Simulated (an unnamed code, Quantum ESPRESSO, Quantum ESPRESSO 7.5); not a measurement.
# Charging K(110), 4 layers, one monolayer of Cl on longbridge sites

Aim: potential against charge for K(110), 4 layers, one monolayer of Cl on longbridge sites facing a metal electrode, and the capacitance that follows.

Calculated with Quantum ESPRESSO 7.5; plane-wave DFT, PBE, GBRV ultrasoft pseudopotentials (geometry by the unnamed code with PAW datasets; geometry under PBE).

### 1. Starting point

The cell holds 5 atoms: 4 K and 1 Cl. Cell: a = 4.529 Å, b = 4.529 Å, c = 29.095 Å, α = 90.0°, β = 90.0°, γ = 70.5°. It derives from K. Vacuum lies along c.

This run has no spin polarisation although its electron count is odd. A spin-polarised state was not tried and may lie lower.

### 2. Geometry from the unnamed code

The geometry comes first, from a plane-wave PAW code, so that the later runs on this slab share one structure.

input.yaml

```yaml
crystal:
  lattice:
    - [3.6981684656, -2.615, 0.0]
    - [3.6981684656, 2.615, 0.0]
    - [0.0, 0.0, 29.0945053968]
  atoms:
    - { symbol: K, position: [0.0, 0.0, 0.2680918577] }
    - { symbol: K, position: [0.5, 0.5, 0.3952006851] }
    - { symbol: K, position: [0.0, 0.0, 0.5223095125] }
    - { symbol: K, position: [0.5, 0.5, 0.64941834] }
    - { symbol: Cl, position: [0.0, 0.0, 0.7033735773] }
kpoints:
  mp_grid: { grid: [6, 6, 1] }
hamiltonian:
  xc: pbe
scf:
  occupations: { method: fermi_dirac, width: 0.1 }
  convergence: { dr2_threshold: 1.0e-08 }
efield:
  axis: 3
  dipole_correction: true
  ramp_position: 0.97
  ramp_width: 0.04
relax:
  f_tol: 0.01
  constraints: [{ sites: [0, 1] }]
output:
  write_potential: true
  write_density: true
  volumetric_format: npy
```

The run is started by

```
> dft run input.yaml --threads 4 --pin off --max-ram 8192MiB --backend cpu --events-out ev --progress --plain --runs-dir out
```

Numbers of over 12 decimals in the logs are rounded to 6 here.

What it wrote:

```text
Engine: dft, aarch64-unknown-linux-gnu
Pseudopotentials: kind: paw
Pseudopotential: K, paw, valence charge 9, recommended cutoff 420 eV (normal), K.paw
Pseudopotential: Cl, paw, valence charge 7, recommended cutoff 420 eV (normal), Cl.paw
Functional definition: PBE
  parameter kappa = 0.804
  parameter beta = 0.066725
  exchange = pbe_x(kappa = kappa, mu = beta*pi^2/3)
  correlation = pbe_c(beta = beta)
Crystal: 5 atoms, lattice volume = 562.729 Å³
Basis set: ecut = 420 eV, 11073 PW (Γ), exchange–correlation on 64×64×400 points (8 copies of the dense FFT grid, shifted against one another)
Bands: 27, of which v1, the nominal top of the filled ones, is band 22 counted from 1 (21 counted from 0)
Symmetry: 4 space group operations
Space group: Cmm2 (ITA 35), of the structure as read, at distance tolerance 8.3e-5 Å
k-points: 13 of 36
Non-local potential: K, projectors of the file, l = 0: 3, l = 1: 2, l = 2: 2
Non-local potential: Cl, projectors of the file, l = 0: 2, l = 1: 2, l = 2: 2
PAW form: soft (Blöchl's): semilocal exchange-correlation on the pseudo side does not see the compensation charge
PAW one-centre angular grid: K, 110 points (default); XC on 64 Gauss nodes
PAW one-centre angular grid: Cl, 110 points (default); XC on 64 Gauss nodes
Initial density: superposition of atomic densities (neutral atoms: chi_scale 0, normalization atom), corrected by the library's trained network
Initial wavefunctions: pseudopotential atomic-orbital guess
Functional: x = pbe(κ = 0.804, μ = 0.219515), c = pbe(β = 0.066725)
SCF iter   1: F=—  HF=-7233.092093 eV  |F-HF|=—  |Δ(HF+E_count)|=         —  Δρ=1.86e-3  dr2=9.51e-1  ethr=1.77e-3  p=-0.408 e·Å  D=-1.31e-1 V/Å  ΔV_dip=3.82 eV  dr2_dipole=8.20e-1  V_vac-E_F(+/−)=6.52/2.70 eV  ⟨swp⟩=10.9  Hψ=2025  notcnv=0
efield: sawtooth ramp at fractional position 0.9700 (set: `efield.ramp_position`, or a place that a band, a saddle search or an elastic batch's reference lends), width 0.0400; the density the first Hamiltonian is built on has a dipole p = -0.408 e·Å; the dipole correction subtracts the counter field D = -1.31e-1 V/Å, which shifts the + side's vacuum level by +3.82 eV against the − side's; the planar-averaged density in the ramp window peaks in size at 2.4e-5 e/Å³
preconditioner: auto → LDOS  [metal: Δε(μ)=0.134 eV  Ē_g=2.926 eV  σ=0.100 eV  W_gap=0.32  n_scr=62 (ndim 8)  ℏωp=4.7 eV  f_vac=0.436  D(μ)=2.56/eV (n_scr^D=8)  β→1.0]
SCF iter   2: F=—  HF=-7233.657665 eV  |F-HF|=—  |Δ(HF+E_count)|=   5.66e-1  Δρ=2.29e-2  dr2=4.57e1  ethr=1.77e-3  p=-0.699 e·Å  D=-2.25e-1 V/Å  ΔV_dip=6.54 eV  dr2_dipole=3.00e1  V_vac-E_F(+/−)=8.39/1.85 eV  ⟨swp⟩=2.8  Hψ=652  notcnv=0  recentre
SCF iter   3: F=—  HF=-7233.064581 eV  |F-HF|=—  |Δ(HF+E_count)|=   5.93e-1  Δρ=1.48e-3  dr2=6.37e-1  ethr=1.77e-3  p=-0.432 e·Å  D=-1.39e-1 V/Å  ΔV_dip=4.04 eV  dr2_dipole=5.60e-1  V_vac-E_F(+/−)=6.68/2.65 eV  ⟨swp⟩=2.4  Hψ=613  notcnv=0
SCF iter   4: F=—  HF=-7233.035094 eV  |F-HF|=—  |Δ(HF+E_count)|=   2.95e-2  Δρ=1.52e-3  dr2=3.70e-1  ethr=1.48e-3  p=-0.468 e·Å  D=-1.51e-1 V/Å  ΔV_dip=4.38 eV  dr2_dipole=3.11e-1  V_vac-E_F(+/−)=6.94/2.56 eV  ⟨swp⟩=1.1  Hψ=448  notcnv=0
SCF iter   5: F=—  HF=-7233.002081 eV  |F-HF|=—  |Δ(HF+E_count)|=   3.30e-2  Δρ=1.17e-3  dr2=1.26e-1  ethr=8.60e-4  p=-0.518 e·Å  D=-1.67e-1 V/Å  ΔV_dip=4.85 eV  dr2_dipole=8.09e-2  V_vac-E_F(+/−)=7.30/2.46 eV  ⟨swp⟩=1.2  Hψ=361  notcnv=0
SCF iter   6: F=—  HF=-7232.991289 eV  |F-HF|=—  |Δ(HF+E_count)|=   1.08e-2  Δρ=8.91e-4  dr2=7.72e-2  ethr=2.92e-4  p=-0.534 e·Å  D=-1.72e-1 V/Å  ΔV_dip=4.99 eV  dr2_dipole=4.95e-2  V_vac-E_F(+/−)=7.45/2.45 eV  ⟨swp⟩=1.0  Hψ=423  notcnv=0
SCF iter   7: F=—  HF=-7232.984226 eV  |F-HF|=—  |Δ(HF+E_count)|=   7.06e-3  Δρ=6.76e-4  dr2=4.42e-2  ethr=1.79e-4  p=-0.548 e·Å  D=-1.76e-1 V/Å  ΔV_dip=5.13 eV  dr2_dipole=2.81e-2  V_vac-E_F(+/−)=7.57/2.45 eV  ⟨swp⟩=1.0  Hψ=351  notcnv=0
SCF iter   8: F=—  HF=-7232.979549 eV  |F-HF|=—  |Δ(HF+E_count)|=   4.68e-3  Δρ=3.70e-4  dr2=1.53e-2  ethr=1.03e-4  p=-0.561 e·Å  D=-1.80e-1 V/Å  ΔV_dip=5.25 eV  dr2_dipole=9.95e-3  V_vac-E_F(+/−)=7.69/2.44 eV  ⟨swp⟩=1.0  Hψ=351  notcnv=0
SCF iter   9: F=—  HF=-7232.984261 eV  |F-HF|=—  |Δ(HF+E_count)|=   4.71e-3  Δρ=1.36e-3  dr2=1.52e-1  ethr=3.55e-5  p=-0.590 e·Å  D=-1.90e-1 V/Å  ΔV_dip=5.52 eV  dr2_dipole=9.62e-2  V_vac-E_F(+/−)=7.91/2.39 eV  ⟨swp⟩=1.8  Hψ=424  notcnv=0  recentre
SCF iter  10: F=—  HF=-7232.979298 eV  |F-HF|=—  |Δ(HF+E_count)|=   4.96e-3  Δρ=3.69e-4  dr2=1.16e-2  ethr=3.55e-5  p=-0.562 e·Å  D=-1.81e-1 V/Å  ΔV_dip=5.26 eV  dr2_dipole=7.18e-3  V_vac-E_F(+/−)=7.69/2.44 eV  ⟨swp⟩=1.8  Hψ=411  notcnv=0
SCF iter  11: F=—  HF=-7232.978351 eV  |F-HF|=—  |Δ(HF+E_count)|=   9.47e-4  Δρ=2.00e-4  dr2=3.05e-3  ethr=2.69e-5  p=-0.567 e·Å  D=-1.82e-1 V/Å  ΔV_dip=5.31 eV  dr2_dipole=1.87e-3  V_vac-E_F(+/−)=7.74/2.43 eV  ⟨swp⟩=1.0  Hψ=383  notcnv=0
SCF iter  12: F=—  HF=-7232.978103 eV  |F-HF|=—  |Δ(HF+E_count)|=   2.48e-4  Δρ=5.74e-5  dr2=2.67e-4  ethr=7.10e-6  p=-0.570 e·Å  D=-1.83e-1 V/Å  ΔV_dip=5.34 eV  dr2_dipole=1.72e-4  V_vac-E_F(+/−)=7.76/2.43 eV  ⟨swp⟩=1.0  Hψ=351  notcnv=0
SCF iter  13: F=—  HF=-7232.978142 eV  |F-HF|=—  |Δ(HF+E_count)|=   3.84e-5  Δρ=9.52e-5  dr2=7.69e-4  ethr=6.22e-7  p=-0.570 e·Å  D=-1.83e-1 V/Å  ΔV_dip=5.33 eV  dr2_dipole=4.77e-4  V_vac-E_F(+/−)=7.76/2.43 eV  ⟨swp⟩=1.0  Hψ=359  notcnv=0
SCF iter  14: F=—  HF=-7232.978097 eV  |F-HF|=—  |Δ(HF+E_count)|=   4.53e-5  Δρ=4.48e-5  dr2=1.71e-4  ethr=6.22e-7  p=-0.571 e·Å  D=-1.83e-1 V/Å  ΔV_dip=5.34 eV  dr2_dipole=1.06e-4  V_vac-E_F(+/−)=7.77/2.43 eV  ⟨swp⟩=1.0  Hψ=351  notcnv=0
SCF iter  15: F=—  HF=-7232.978081 eV  |F-HF|=—  |Δ(HF+E_count)|=   1.58e-5  Δρ=1.16e-5  dr2=1.04e-5  ethr=3.97e-7  p=-0.571 e·Å  D=-1.84e-1 V/Å  ΔV_dip=5.35 eV  dr2_dipole=5.99e-6  V_vac-E_F(+/−)=7.77/2.43 eV  ⟨swp⟩=1.0  Hψ=351  notcnv=0
SCF iter  16: F=—  HF=-7232.978086 eV  |F-HF|=—  |Δ(HF+E_count)|=   5.21e-6  Δρ=1.02e-6  dr2=2.63e-8  ethr=2.42e-8  p=-0.572 e·Å  D=-1.84e-1 V/Å  ΔV_dip=5.35 eV  dr2_dipole=1.29e-8  V_vac-E_F(+/−)=7.77/2.43 eV  ⟨swp⟩=1.3  Hψ=355  notcnv=0
SCF iter  17: F=—  HF=-7232.978100 eV  |F-HF|=—  |Δ(HF+E_count)|=   1.39e-5  Δρ=4.42e-7  dr2=9.78e-9  ethr=2.33e-11  p=-0.572 e·Å  D=-1.84e-1 V/Å  ΔV_dip=5.35 eV  dr2_dipole=3.69e-9  V_vac-E_F(+/−)=7.77/2.43 eV  ⟨swp⟩=10.8  Hψ=2357  notcnv=0
SCF iter  18: F=-7232.978100 eV  HF=-7232.978100 eV  |F-HF|=5.52e-10  |Δ(HF+E_count)|=  5.53e-10  Δρ=1.75e-7  dr2=7.00e-10  ethr=2.27e-11  p=-0.572 e·Å  D=-1.84e-1 V/Å  ΔV_dip=5.35 eV  dr2_dipole=8.28e-11  V_vac-E_F(+/−)=7.77/2.43 eV  ⟨swp⟩=7.0  Hψ=1978  notcnv=0
[...]
SCF iter   9: F=-7233.523805 eV  HF=-7233.523805 eV  |F-HF|=3.62e-9  |Δ(HF+E_count)|=   1.72e-9  Δρ=4.85e-7  dr2=5.16e-9  ethr=2.33e-11  p=-0.356 e·Å  D=-1.14e-1 V/Å  ΔV_dip=3.33 eV  dr2_dipole=1.11e-9  V_vac-E_F(+/−)=5.76/2.43 eV  ⟨swp⟩=8.5  Hψ=2186  notcnv=0
SCF 3 converged in 9 iterations: F = -7233.523805 eV  dr2 = 5.16e-9
  greatest PAW one-centre occupation: 0.988 electrons in one spin orbital (limit 2), on the K atom at site 0 (counted from 0), in its partial waves of l = 0
relax step   3: F+E_penalty+E_count = -7233.52380512 eV  Δ(F+E_penalty+E_count) = -1.947e-1 eV  max|allowed force component| = 3.086e-1 eV/Å  Δτ_max = 0.1949 Å  (9 SCF iters, accepted)
[... from here on, the SCF cycles and remarks between the steps are left out ...]
relax step   4: F+E_penalty+E_count = -7233.56528449 eV  Δ(F+E_penalty+E_count) = -4.148e-2 eV  max|allowed force component| = 8.822e-2 eV/Å  Δτ_max = 0.1572 Å  (9 SCF iters, accepted)
relax step   5: F+E_penalty+E_count = -7233.57780852 eV  Δ(F+E_penalty+E_count) = -1.252e-2 eV  max|allowed force component| = 4.385e-2 eV/Å  Δτ_max = 0.1963 Å  (9 SCF iters, accepted)
relax step   6: F+E_penalty+E_count = -7233.58739207 eV  Δ(F+E_penalty+E_count) = -9.584e-3 eV  max|allowed force component| = 2.579e-2 eV/Å  Δτ_max = 0.1911 Å  (9 SCF iters, accepted)
relax step   7: F+E_penalty+E_count = -7233.59517966 eV  Δ(F+E_penalty+E_count) = -7.788e-3 eV  max|allowed force component| = 1.979e-2 eV/Å  Δτ_max = 0.1969 Å  (9 SCF iters, accepted)
relax step   8: F+E_penalty+E_count = -7233.60086796 eV  Δ(F+E_penalty+E_count) = -5.688e-3 eV  max|allowed force component| = 1.426e-2 eV/Å  Δτ_max = 0.1950 Å  (9 SCF iters, accepted)
relax step   9: F+E_penalty+E_count = -7233.60460028 eV  Δ(F+E_penalty+E_count) = -3.732e-3 eV  max|allowed force component| = 1.011e-2 eV/Å  Δτ_max = 0.1951 Å  (9 SCF iters, accepted)
relax step  10: F+E_penalty+E_count = -7233.60547791 eV  Δ(F+E_penalty+E_count) = -8.776e-4 eV  max|allowed force component| = 4.002e-3 eV/Å  Δτ_max = 0.1393 Å  (9 SCF iters, accepted)
SCF iter   1: F=—  HF=-7233.605594 eV  |F-HF|=—  |Δ(HF+E_count)|=         —  Δρ=1.25e-4  dr2=3.95e-4  ethr=4.54e-6  p=-0.086 e·Å  D=-2.77e-2 V/Å  ΔV_dip=0.80 eV  dr2_dipole=4.07e-5  V_vac-E_F(+/−)=3.24/2.44 eV  ⟨swp⟩=2.0  Hψ=804  notcnv=0
efield: sawtooth ramp at fractional position 0.9700 (set: `efield.ramp_position`, or a place that a band, a saddle search or an elastic batch's reference lends), width 0.0400; the density the first Hamiltonian is built on has a dipole p = -0.086 e·Å; the dipole correction subtracts the counter field D = -2.77e-2 V/Å, which shifts the + side's vacuum level by +0.80 eV against the − side's; the planar-averaged density in the ramp window peaks in size at 4.6e-6 e/Å³
preconditioner: auto → LDOS  [metal: Δε(μ)=0.161 eV  Ē_g=4.419 eV  σ=0.100 eV  W_gap=0.38  n_scr=62 (ndim 8)  ℏωp=4.7 eV  f_vac=0.483  D(μ)=2.60/eV (n_scr^D=8)  β→1.0]
SCF iter   2: F=—  HF=-7233.605691 eV  |F-HF|=—  |Δ(HF+E_count)|=   9.78e-5  Δρ=2.00e-4  dr2=7.04e-4  ethr=9.18e-7  p=-0.095 e·Å  D=-3.06e-2 V/Å  ΔV_dip=0.89 eV  dr2_dipole=3.00e-5  V_vac-E_F(+/−)=3.33/2.44 eV  ⟨swp⟩=2.0  Hψ=673  notcnv=0
SCF iter   3: F=—  HF=-7233.605480 eV  |F-HF|=—  |Δ(HF+E_count)|=   2.12e-4  Δρ=4.05e-5  dr2=2.67e-5  ethr=9.18e-7  p=-0.091 e·Å  D=-2.94e-2 V/Å  ΔV_dip=0.85 eV  dr2_dipole=6.23e-7  V_vac-E_F(+/−)=3.29/2.44 eV  ⟨swp⟩=2.0  Hψ=434  notcnv=0
SCF iter   4: F=—  HF=-7233.605492 eV  |F-HF|=—  |Δ(HF+E_count)|=   1.26e-5  Δρ=4.36e-6  dr2=1.37e-7  ethr=6.20e-8  p=-0.090 e·Å  D=-2.91e-2 V/Å  ΔV_dip=0.85 eV  dr2_dipole=1.34e-12  V_vac-E_F(+/−)=3.28/2.44 eV  ⟨swp⟩=2.0  Hψ=440  notcnv=0
SCF iter   5: F=—  HF=-7233.605503 eV  |F-HF|=—  |Δ(HF+E_count)|=   1.12e-5  Δρ=1.17e-6  dr2=1.05e-8  ethr=2.33e-11  p=-0.090 e·Å  D=-2.91e-2 V/Å  ΔV_dip=0.85 eV  dr2_dipole=4.62e-13  V_vac-E_F(+/−)=3.28/2.44 eV  ⟨swp⟩=9.1  Hψ=2356  notcnv=0
SCF iter   6: F=-7233.605503 eV  HF=-7233.605503 eV  |F-HF|=6.96e-10  |Δ(HF+E_count)|=   5.95e-9  Δρ=3.19e-7  dr2=1.22e-9  ethr=2.33e-11  p=-0.090 e·Å  D=-2.91e-2 V/Å  ΔV_dip=0.85 eV  dr2_dipole=9.24e-13  V_vac-E_F(+/−)=3.28/2.44 eV  ⟨swp⟩=7.4  Hψ=1964  notcnv=0
SCF 11 converged in 6 iterations: F = -7233.605503 eV  dr2 = 1.22e-9
relax step  11: F+E_penalty+E_count = -7233.60550343 eV  Δ(F+E_penalty+E_count) = -2.552e-5 eV  max|allowed force component| = 8.162e-4 eV/Å  Δτ_max = 0.0134 Å  (6 SCF iters, accepted)
NSCF: frozen V_eff on 13 k-points
the band table was solved once a step of the walk had ended and its energy, with any forces and stress, was formed, with the checks that follow a solve (1972 applications of the Hamiltonian). They found nothing against the state; the energy, forces and stress were not computed again (output.eigenvalues in the input reference)
WARN: The output density's exchange-correlation potential varies sharply where the density is thin. Do not read a vacuum level from v_tot or v_xc, or from such a field of the output density. On a cell that repeats whose density bears no net charge and no dipole along the vacuum's axis use v_es (v_loc + v_h of the components); under efield.dipole_correction with no amplitude use v_es + v_field, which holds any externa [...]
SCF converged after 6 iterations
Free energy (F): -7233.605503 eV
Harris-Foulkes:  -7233.605503 eV  (|F-HF|=6.96e-10)
Internal energy: -7233.520782 eV  (E = F + TS)
E sigma→0 (E₀):  -7233.563143 eV
Entropy (-TS):   -0.084721 eV (-16.944 meV/atom)
Fermi energy:    -0.203466 eV
Dipole field:    D = -0.029093 V/Å  (p = -0.090474 e·Å, saw-weighted, corrected)
Work function:   Φ+ = 3.2844 eV   Φ− = 2.4379 eV
Levels:          The Fermi level and band energies are counted from a zero that moves with the ramp; work functions are not
--- Per-component energies (eV) ---
  E_band       = -692.340088
  E_kinetic    = 1174.957738
  E_local      = -14085.611555  (includes V_loc(G=0)·N_el)
  E_nonlocal   = 80.315381
  E_hartree    = 6514.322773
  E_xc         = -644.973591
  E_vxc        = -777.856114  (∫ρ·V_xc dr)
  E_paw        = -3786.881590  (= ΣΔE_a)
  E_vpaw       = -112.651727  (= ΣTr[D̂ρ^β])
  E_aug_tail   = 0.000076  (compensation charges beyond the density's cutoff)
  E_efield     = 0.001316  (sawtooth field / dipole correction)
  E_vefield    = -0.139856  (∫n·V_field dr)
  E_ewald      = 3514.348669
  E_smearing   = -0.084721  (= −TS)
  E_closure    = -0.000000  (closes the sum)
  Σ components = -7233.605503   (vs F -7233.605503, Δ=0.00e0)
--- Forces (eV/Å), atoms counted from 1 ---
  atom   1  K      0.00000000     0.00000000    -0.01156264
  atom   2  K     -0.00000000    -0.00000000     0.01169563
  atom   3  K      0.00000000    -0.00000000    -0.00035909
  atom   4  K      0.00000000    -0.00000000    -0.00058840
  atom   5  Cl    -0.00000000    -0.00000000     0.00081619
  max |Σ_I F_I| component: 1.69e-6 eV/Å
--- Band table (eV; the first three rows and the last of 13) ---
  k-point 0: bands = [... 18 lower, -3.9164, -3.6392, -2.1960, -1.6059, -0.6758, 0.5167, 1.3092, 2.0126, ... 1 higher]
  k-point 1: bands = [... 18 lower, -4.0423, -3.8553, -1.9365, -1.3521, -0.4245, 0.6865, 1.5319, 2.2061, ... 1 higher]
  k-point 2: bands = [... 18 lower, -4.2393, -4.1154, -1.1953, -0.6371, 0.2658, 1.1265, 1.2558, 1.6630, ... 1 higher]
  k-point 12: bands = [... 18 lower, -4.1411, -3.7951, 0.4247, 0.5856, 0.8960, 0.9049, 1.3669, 1.5086, ... 1 higher]
--- Relaxed structure (11 steps of the walk, 11 accepted, 0 SCFs on fresh bases) ---
  F+E_penalty+E_count = -7233.60550343 eV   max|allowed force component| = 8.162e-4 eV/Å
  atoms:
    - { symbol: K, position: [0.0, 0.0, 0.268092] }
    - { symbol: K, position: [0.5, 0.5, 0.395201] }
    - { symbol: K, position: [-2.258692514872166e-19, -2.258692514872163e-19, 0.523344] }
    - { symbol: K, position: [0.5, 0.5, 0.632598] }
    - { symbol: Cl, position: [1.2323754319088215e-17, 1.2323754319088193e-17, 0.646936] }
```

Run time: 39 s. Hardware: 4 threads of Arm Neoverse V2, shared host; peak memory 0.81 GiB.

Relaxation path:

| step | energy less that of the first step (eV) | largest force component (eV/Å) |
| --- | --- | --- |
| 1 | 0.0000 | 1.2149 |
| 2 | -0.3510 | 0.8028 |
| 3 | -0.5457 | 0.3086 |
| 4 | -0.5872 | 0.0882 |
| 5 | -0.5997 | 0.0439 |
| 6 | -0.6093 | 0.0258 |
| 7 | -0.6171 | 0.0198 |
| 8 | -0.6228 | 0.0143 |
| 9 | -0.6265 | 0.0101 |
| 10 | -0.6274 | 0.0040 |
| 11 | -0.6274 | 0.0008 |

Forces are held to the 4 operations that the run works with; a distortion that breaks them can't arise in this run.

The atoms that moved most (Å):

| atom | dx | dy | dz | length |
| --- | --- | --- | --- | --- |
| Cl5 | 0.000 | 0.000 | -1.642 | 1.642 |
| K4 | 0.000 | 0.000 | -0.489 | 0.489 |
| K3 | 0.000 | 0.000 | 0.030 | 0.030 |

Final coordinates:

```xyz
5
Lattice="3.6982 -2.6150 0.0000 3.6982 2.6150 0.0000 0.0000 0.0000 29.0945" Properties=species:S:1:pos:R:3
K     0.0000    0.0000    7.8000
K     3.6982    0.0000   11.4982
K     0.0000    0.0000   15.2264
K     3.6982    0.0000   18.4051
Cl    0.0000    0.0000   18.8223
```

The relaxation lowers the energy by 125 meV an atom. Held were the atoms numbered 1 and 2; the forces quoted are those on the free ones.

This step gave:

```
free energy                     : -7233.6055 eV
energy at zero smearing         : -7233.5631 eV
smearing term TS                : 0.08472 eV
Fermi energy                    : -0.2035 eV
symmetry operations             : 4
work function of the upper face : 3.284 eV
work function of the lower face : 2.438 eV
dipole along the normal         : -0.09047 e·Å
```

[end of part 1 of 5]

[Logs are printed without paths, hosts, clocks, repeated set-up lines and the standing remarks that a program may print on its own settings, such as how far it seeks lower states.]

[Hosts, paths, dates, database ids (printed as entryN), source tags and the programs' standing remarks are cut or masked in the printed files.]

[Maps of the electrostatic potential energy from the unnamed code leave out the sawtooth potential of an applied field or a dipole correction, so their vacuum need not be flat; planar profiles and work functions include it.]
